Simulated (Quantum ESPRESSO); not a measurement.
```cif
data_mnni3
_symmetry_space_group_name_H-M 'Pm-3m'
_symmetry_Int_Tables_number 221
_cell_length_a 3.5900
_cell_length_b 3.5900
_cell_length_c 3.5900
_cell_angle_alpha 90.000
_cell_angle_beta 90.000
_cell_angle_gamma 90.000
_cell_volume 46.27
loop_
_atom_site_label
_atom_site_type_symbol
_atom_site_symmetry_multiplicity
_atom_site_Wyckoff_symbol
_atom_site_fract_x
_atom_site_fract_y
_atom_site_fract_z
_atom_site_occupancy
Mn1 Mn 1 a 0.00000 0.00000 0.00000 1
Ni1 Ni 3 c 0.00000 0.50000 0.50000 1
_calc_subject 'E(M) of MnNi3'
_calc_method 'PBE; plane waves with GBRV 1.5 PBE potentials, no spin-orbit coupling (and 1 further level or step)'
_calc_program 'Quantum ESPRESSO 7.5'
_calc_settings_of_one_run 'GBRV 1.5 PBE, potential files Ni: ni_pbe_v1.4.uspp.F.UPF, Mn: mn_pbe_v1.5.uspp.F.UPF, cutoff 544.23 eV, 8×8×8 k-mesh, 48 bands, fermi-dirac occupations, smearing width 0.05 eV, collinear spin, SCF threshold 8.00e-9, starting moments 3.5 1 1 1 μB'
_calc_cost '13 runs, 14 min in all on 4 MPI ranks of Arm Neoverse V1, shared host (the runs of this entry)'
_calc_notes 'The run is spin-polarised, with a total moment of 5.05 μB a cell (absolute 5.50). All runs start parallel; opposed orders may lie lower.'
_calc_moment_of_the_free_run '5.06 μB a cell'
_calc_energy_at_zero_total_moment '1153 meV a cell over the lowest'
_calc_delta_e_delta_m2_from_the_lowest_point_to_5p42_and_to_4p74_mu_b '140 and 103 meV/μB²'
```

[Logs and program files are shortened in this print: banners, set-up blocks, solver, clock and traceback lines can be left out without a mark of their own.]

[Logs are printed without paths, hosts, clocks, repeated set-up lines and the standing remarks that a program may print on its own settings, such as how far it seeks lower states.]

[Hosts, paths, dates, database ids (printed as entryN), source tags and the programs' standing remarks are cut or masked in the printed files.]

[Where a cell is said to come from a database of computed structures, the database is the Materials Project.]
